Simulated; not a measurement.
# Static equation of state of random alloy of the diamond Si-Ge line, x = 0.75 (64 atoms)

The cell holds 64 atoms: 48 Ge and 16 Si. Cell: a = 11.358 Å, b = 11.360 Å, c = 11.355 Å, α = 90.0°, β = 90.0°, γ = 90.0°. It derives from Si and Ge. The starting structure: Diamond Si-Ge: 64 atoms, 48 of 64 Si sites given to Ge at random, cell and internal coordinates interpolated linearly between the end members (Vegard's rule); not relaxed, displaced by a Gaussian of 0.02 Å. Lattice constants are starting values near those of PBE.

Calculated with an electronic-structure code: Kohn-Sham DFT, PBE, PAW (set soft_2), plane waves; cutoff 420 eV, Γ point, fixed occupations. Cell and atoms were relaxed first, to V0 = 22.894 Å³ an atom at a residual P0 = 0.001 GPa. The cell was then scaled evenly, and the atoms were relaxed at each volume.

| volume (Å³/atom) | pressure (GPa) |
| --- | --- |
| 20.604 | 9.371 |
| 21.520 | ? |
| 22.207 | 2.289 |
| 23.581 | -1.932 |

**Question.** Fit the third-order Birch–Murnaghan equation to the rows given and interpolate to the withheld row.

**Working.**

Take the Eulerian strain f = ½[(V0/V)^(2/3) − 1] and the normalised pressure F = (P − P0) / [3f(1 + 2f)^(5/2)]. The third-order Birch–Murnaghan equation is then the line F = B0 + (3/2)B0(B′ − 4) f, so u = f and v = F.

| u = f | v = F (GPa) |
| --- | --- |
| 0.0363827 | 72.0234 |
| 0.0102571 | 70.6684 |
| -0.00975659 | 69.3725 |

With n = 3: mean u = 0.0122944, mean v = 70.6881, Σ(u − ū)² = 0.0010706, Σ(u − ū)(v − v̄) = 0.061215. Slope b = 0.061215 / 0.0010706 = 57.176; intercept a = v̄ − b ū = 69.985.

So B0 = a = 70.0 GPa and B′ = 4 + 2b/(3a) = 4.54. At the withheld volume f = 0.02106, F = a + b f = 71.19 GPa, and P = P0 + 3f(1 + 2f)^(5/2) F.

Prediction at 21.520: 4.986 GPa. The run gave 4.992 GPa, so the fit is low by 0.0052 GPa (0.10 % of the value).

B′ = 4.5 lies in the range of 3 to 6 that is common for dense crystals. Among the rows given, the largest miss of the fit is at 20.604, by 0.0055 GPa (0.048 % of the range of the table).

Limits: Static cells at zero temperature; the cell shape is held. The program notes that the SCF threshold of these relaxations is loose for the stress. Only the Γ point is sampled, in a cell whose shortest periodic width is 11 Å.

Wall times in the study that this comes from, which may hold more runs than are used here (PBE, SiGe3, 64 atoms, k-mesh 1×1×1, cutoff 420 eV), all on 4 threads of Arm Neoverse V1, shared host:

| run | runs | wall time |
| --- | --- | --- |
| SCF and DOS | 1 | 29 s |
| relaxation of atoms | 4 | 36 to 37 s each |

[Hosts, paths, dates, database ids (printed as entryN), source tags and the programs' standing remarks are cut or masked in the printed files.]
